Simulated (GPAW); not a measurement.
## Fe chain with a Si atom bridging one bond: current against bias, fitted and tested on a withheld row

System: Fe chain with a Si atom bridging one bond, 10 Fe and 1 Si in the cell. Cell as run: a = 9.000, b = 9.000, c = 22.800 Å, angles 90.0, 90.0, 90.0°, 11 atoms. From the study “Ballistic transport through a Fe chain with a Si atom bridging one bond, cheap and dear”.

Method: GPAW LCAO, PAW setups; Landauer transmission from Green's functions with principal layers (ASE), zero bias; GPAW LCAO, PAW setups; Landauer transmission from Green's functions with principal layers (ASE), zero bias (GPAW 26.7.0). Settings shared by all rows: DZP basis, PBE, grid spacing 0.18 Å, smearing width 0.1 eV, energies (-3, 3, 0.075) eV, broadening 0.0001 eV, 1×1×4 SCF mesh, 17 k-points along the leads, period 6.78 Å, temperature 77 K, collinear spin, starting moments 3 3 3 3 3 0 3 3 3 3 3 μB. The geometry was built from estimated bond lengths and not relaxed, so the numbers describe this model structure. The currents use the zero-bias T(E) throughout, which holds only while the bias is small against the distance to the nearest feature. One magnetic start was tried; another order may lie lower.

Current through one cell, from the zero-bias transmission. not self-consistent under bias; the bias window is split evenly.

Computed values, one withheld:

```
bias (V)  current (μA)
     0.1          15.4
     0.2          30.9
     0.5          81.3
       1             ?
     1.5         249.8
       2         316.2
```

Q: Choose a law, fit it, and give the withheld current (bias = 1 V).

**Law.** With a transmission fixed at zero bias and a window split evenly, the current is odd in the bias: the first term is the conductance and the next ones follow the change of the transmission across the window. In symbols, I = c1 V + c3 V³ + c5 V⁵, with current in μA.

**Fit.** Least squares on 5 rows gives c1 = 159.559, c3 = 7.5857 and c5 = -1.9879.

```
bias (V)  computed     fit  computed − fit
     0.1      15.4   15.96           -0.56
     0.2      30.9   31.97           -1.07
     0.5      81.3   80.67            0.63
     1.5     249.8  249.84           -0.04
       2     316.2  316.19            0.01
```

In this fit the linear term is a conductance of 2.06 G₀ (G₀ = 77.48 μS).

**Prediction.** At bias = 1 V the law predicts 165.16 μA. The computed value is 170.4 μA, 5.24 above the prediction (3.2 % of it). The row lies between fitted rows, so this is an interpolation. The miss is 8.6 times the rms residual of the fit, 0.61.

So the prediction fails: the law follows the fitted rows but not this one.

Run time: 5 min on 1 thread of Arm Neoverse V1, shared host (GPAW, transmission, PBE, LCAO, spin-polarised, Fe10Si, 11 atoms, k-mesh 1×1×4, basis dzp, transverse mesh 1×1).

[Logs are printed without paths, hosts, clocks, repeated set-up lines and the standing remarks that a program may print on its own settings, such as how far it seeks lower states.]

[Hosts, paths, dates, database ids (printed as entryN), source tags and the programs' standing remarks are cut or masked in the printed files.]
